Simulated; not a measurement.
# Au/1 ML Cr on Au(111), hcp site, 2 substrate layers: which magnetic order is lowest, part 2 of 2

Aim: find out whether Au/1 ML Cr on Au(111), hcp site, 2 substrate layers carries moments, and which collinear order costs least.

Plane-wave spin-polarised DFT; first run at LDA; each input names its own settings.

So far: Starting point; A first, coarse relaxation; Relaxation.

### Step 4. Run 1 (ferro +)

Level of this step: LDA; plane-wave spin-polarised DFT, collinear, PAW, self-consistent single point; PAW set soft_1.

The first start has every moment pointing the same way.

input.yaml

```yaml
crystal:
  lattice:
    - [2.87792491, -2.9e-07, 0.0]
    - [-1.4389622, 2.49235622, 0.0]
    - [0.0, 0.0, 20.654204]
  atoms:
    - { symbol: Au, position: [0.0, 0.0, 0.34149349] }
    - { symbol: Au, position: [0.66666667, 0.33333333, 0.45639924] }
    - { symbol: Cr, position: [0.0, 0.0, 0.55615042], spin: 2.5 }
    - { symbol: Au, position: [0.66666667, 0.33333333, 0.65552485] }
magnetization:
  spin_polarized: true
kpoints:
  mp_grid: { grid: [18, 18, 1] }
hamiltonian:
  xc: lda
  pseudopotentials: { kind: paw, paw: { folder: soft_1 }, xc_functional: pbe }
scf:
  occupations: { method: fermi_dirac, width: 0.15 }
checkpoint:
  write: ground.run
  compress: false
  write_wavefunctions: false
  write_every: 100000
```

The run is started by

```bash
dft run input.yaml --threads 4 --pin off --max-ram 8192MiB --backend cpu --events-out ev --progress --plain --runs-dir out
```

Numbers of over 12 decimals in the logs are rounded to 6 here.

What it wrote:

```text
[...]
Crystal: 4 atoms, lattice volume = 148.149 Å³
Basis set: ecut = 420 eV, 2901 PW (Γ)
Bands: 46, of which v1, the nominal top of the filled ones, is band 36 counted from 1 (35 counted from 0)
Symmetry: 6 space group operations
[...]
k-points: 37 of 324 (time reversal used)
[...]
Starting moments: Σ|m| = 2.5 μB on 1 of 4 sites
[...]
SCF iter   1: F=—  HF=-41923.740428 eV  |F-HF|=—  |Δ(HF+E_count)|=         —  Δρ=6.72e-2 (↑6.72e-2 ↓4.01e-2)  dr2=1.16e1  dr2_m=2.24e0  M=0.691 μB ∫|m|=0.710 μB  β_m=0.30  ethr=3.10e-3  ⟨swp⟩=9.5  Hψ=15930  notcnv=0  defer=27
[...]
SCF iter  22: F=-41920.143099 eV  HF=-41920.143099 eV  |F-HF|=6.55e-11  |Δ(HF+E_count)|=  5.82e-11  Δρ=2.87e-8 (↑2.37e-8 ↓2.87e-8)  dr2=1.54e-12  dr2_m=7.62e-13  M=2.126 μB ∫|m|=2.190 μB  ethr=1.00e-12  ⟨swp⟩=1.2  Hψ=7317  notcnv=0
SCF 1 converged in 22 iterations: F = -41920.143099 eV  dr2 = 1.54e-12
[...]
SCF iter   4: F=—  HF=-41920.143297 eV  |F-HF|=—  |Δ(HF+E_count)|=   1.15e-2  Δρ=1.20e-3 (↑1.20e-3 ↓3.25e-4)  dr2=2.89e-3  dr2_m=6.04e-4  M=2.175 μB ∫|m|=2.241 μB  ethr=1.41e-6  ⟨swp⟩=1.1  Hψ=11227  notcnv=0
an SCF towards Hund's moment on open shells that bore less, with the run's symmetry operations kept, reached no lower state that the run goes on to. This is no proof of a minimum
SCF converged after 22 iterations
an eigenvalue changed by more than its tolerance at an iteration that met the thresholds in force, so the SCF went on 8 times, its first undamped step at iteration 15: the last check found none over its tolerance
Magnetization: 2.1256 μB (36.5628 up, 34.4372 down)
Absolute magnetization: 2.1922 μB (∫|ρ↑−ρ↓|, with the PAW one-centre terms)
[...]
Per-site moments (μB) at R_I (Å): [(-0.00319932, 1.187144), (0.032969, 1.091807), (1.833377, 1.089310), (0.057661, 1.089310)]
Free energy (F): -41920.143099 eV
[...]
Internal energy: -41919.842262 eV  (E = F + TS)
E sigma→0 (E₀):  -41919.992680 eV
Entropy (-TS):   -0.300837 eV (-75.209 meV/atom)
Fermi energy:    5.554734 eV
[...]
```

Wall time 41 s (4 threads of AMD EPYC 9R14 (Zen 4), shared host); peak memory 1.4 GiB.

Reading the cycles: dr2 is the Hartree energy of the density residual (eV), the measure of convergence; HF is the Harris–Foulkes estimate of the energy, which meets the free energy F at convergence.

Site moment by atom:

```csv
atom,site moment (μB)
Au1,0.00
Au2,0.03
Cr3,1.83
Au4,0.06
```

The run ends ferromagnetic, with moments up to 1.83 μB.

### Step 5. Start 2: antiferro q=(0,1/2,0) +−

Wavevectors q are in fractions of the reciprocal vectors of the first cell as typed.

Opposed moments come next; the k mesh has the same density, so that energies compare.

This order needs a doubled cell of 8 atoms.

input.yaml, the sections that differ from step 4:

```yaml
crystal:
  lattice:
    - [2.87792491, -2.9e-07, 0.0]
    - [-2.8779244, 4.98471244, 0.0]
    - [0.0, 0.0, 20.654204]
  atoms:
    - { symbol: Au, position: [0.0, 0.0, 0.34149349] }
    - { symbol: Au, position: [0.0, 0.5, 0.34149349] }
    - { symbol: Au, position: [0.66666667, 0.166666665, 0.45639924] }
    - { symbol: Au, position: [0.66666667, 0.666666665, 0.45639924] }
    - { symbol: Cr, position: [0.0, 0.0, 0.55615042], spin: 2.5 }
    - { symbol: Cr, position: [0.0, 0.5, 0.55615042], spin: -2.5 }
    - { symbol: Au, position: [0.66666667, 0.166666665, 0.65552485] }
    - { symbol: Au, position: [0.66666667, 0.666666665, 0.65552485] }
kpoints:
  mp_grid: { grid: [18, 9, 1] }
# magnetization, hamiltonian, scf, checkpoint: as in step 4
```

What it wrote:

```text
[...]
Crystal: 8 atoms, lattice volume = 296.298 Å³
Basis set: ecut = 420 eV, 5805 PW (Γ)
Bands: 91, of which v1, the nominal top of the filled ones, is band 71 counted from 1 (70 counted from 0)
Symmetry: 2 space group operations
[...]
k-points: 50 of 162 (time reversal used)
[...]
Starting moments: Σ|m| = 5 μB on 2 of 8 sites
Starting magnetic order: antiferromagnet; a translation exchanges its spin sublattices: spin-degenerate at every k-point
[...]
SCF iter   1: F=—  HF=-83847.031157 eV  |F-HF|=—  |Δ(HF+E_count)|=         —  Δρ=4.49e-2 (↑4.49e-2 ↓4.49e-2)  dr2=2.27e1  dr2_m=1.75e0  M=0.000 μB ∫|m|=2.647 μB  β_m=0.30  ethr=3.10e-3  ⟨swp⟩=7.7  Hψ=19816  notcnv=0  defer=124
[...]
SCF iter  20: F=-83840.860185 eV  HF=-83840.860185 eV  |F-HF|=1.89e-10  |Δ(HF+E_count)|=  2.91e-11  Δρ=1.36e-7 (↑1.36e-7 ↓1.36e-7)  dr2=8.47e-11  dr2_m=4.45e-11  M=0.000 μB ∫|m|=6.548 μB  ethr=1.00e-12  ⟨swp⟩=1.0  Hψ=10417  notcnv=0
SCF 1 converged in 20 iterations: F = -83840.860185 eV  dr2 = 8.47e-11
[...]
SCF converged after 20 iterations
[...]
Magnetization: 0.0000 μB (71.0000 up, 71.0000 down)
Absolute magnetization: 6.5704 μB (∫|ρ↑−ρ↓|, with the PAW one-centre terms)
[...]
Per-site moments (μB) at R_I (Å): [(0.0050237, 1.187144), (-0.0050237, 1.187144), (0.024881, 1.091807), (-0.024881, 1.091807), (2.857585, 1.089310), (-2.857585, 1.089310), (0.022439, 1.089310), (-0.022439, 1.089310)]
Free energy (F): -83840.860185 eV
[...]
Internal energy: -83840.494944 eV  (E = F + TS)
E sigma→0 (E₀):  -83840.677564 eV
Entropy (-TS):   -0.365241 eV (-45.655 meV/atom)
Fermi energy:    5.583186 eV
[...]
```

Run time: 84 s. Hardware: 4 threads; peak memory 1.8 GiB.

Site moment by atom:

```csv
atom,site moment (μB)
Au1,0.01
Au2,-0.01
Au3,0.02
Au4,-0.02
Cr5,2.86
Cr6,-2.86
Au7,0.02
Au8,-0.02
```

The run ends antiferromagnetic, with moments up to 2.86 μB, 71.7 meV an atom below the first run in free energy.

### Step 6. The states side by side

Lowest of the starts tried; no proof of the ground state. Ranking, by row:

```csv
typed order,final state,order kept,energy over the lowest (meV an atom),energy (meV a magnetic atom),largest moment (μB),net moment (μB a cell),atoms
"antiferro q=(0,1/2,0) +-",antiferromagnetic,yes,0,0,2.858,0,8
ferro +,ferromagnetic,yes,71.75,287,1.833,2.126,4
```

### Step 7. Summary of results

```json
{"lowest state found": "antiferromagnetic (typed antiferro q=(0,1/2,0) +−)", "largest site moment in that state": "2.86 μB", "net moment a cell in that state": "0 μB", "next state": "ferromagnetic, 287 meV a magnetic atom higher"}
```

Of the runs that finished, the antiferromagnetic state from the start «antiferro q=(0,1/2,0) +−» lies lowest, with moments up to 2.86 μB, 287 meV a magnetic atom below the next, a ferromagnetic state. These are free energies at a smearing of 0.15 eV; extrapolated to zero width the step to the next state is 346 meV a magnetic atom.

Caveats: Only free energies at a smearing of 0.15 eV are compared; with states at the Fermi level the differences shift at zero width. Only 2 distinct end states were reached, which is no proof of the ground state: further patterns and wavevectors are not in the ranking.

[Logs and program files are shortened in this print: banners, set-up blocks, solver, clock and traceback lines can be left out without a mark of their own.]

[Logs are printed without paths, hosts, clocks, repeated set-up lines and the standing remarks that a program may print on its own settings, such as how far it seeks lower states.]

[Hosts, paths, dates, database ids (printed as entryN), source tags and the programs' standing remarks are cut or masked in the printed files.]

[Where a cell is said to come from a database of computed structures, the database is the Materials Project.]
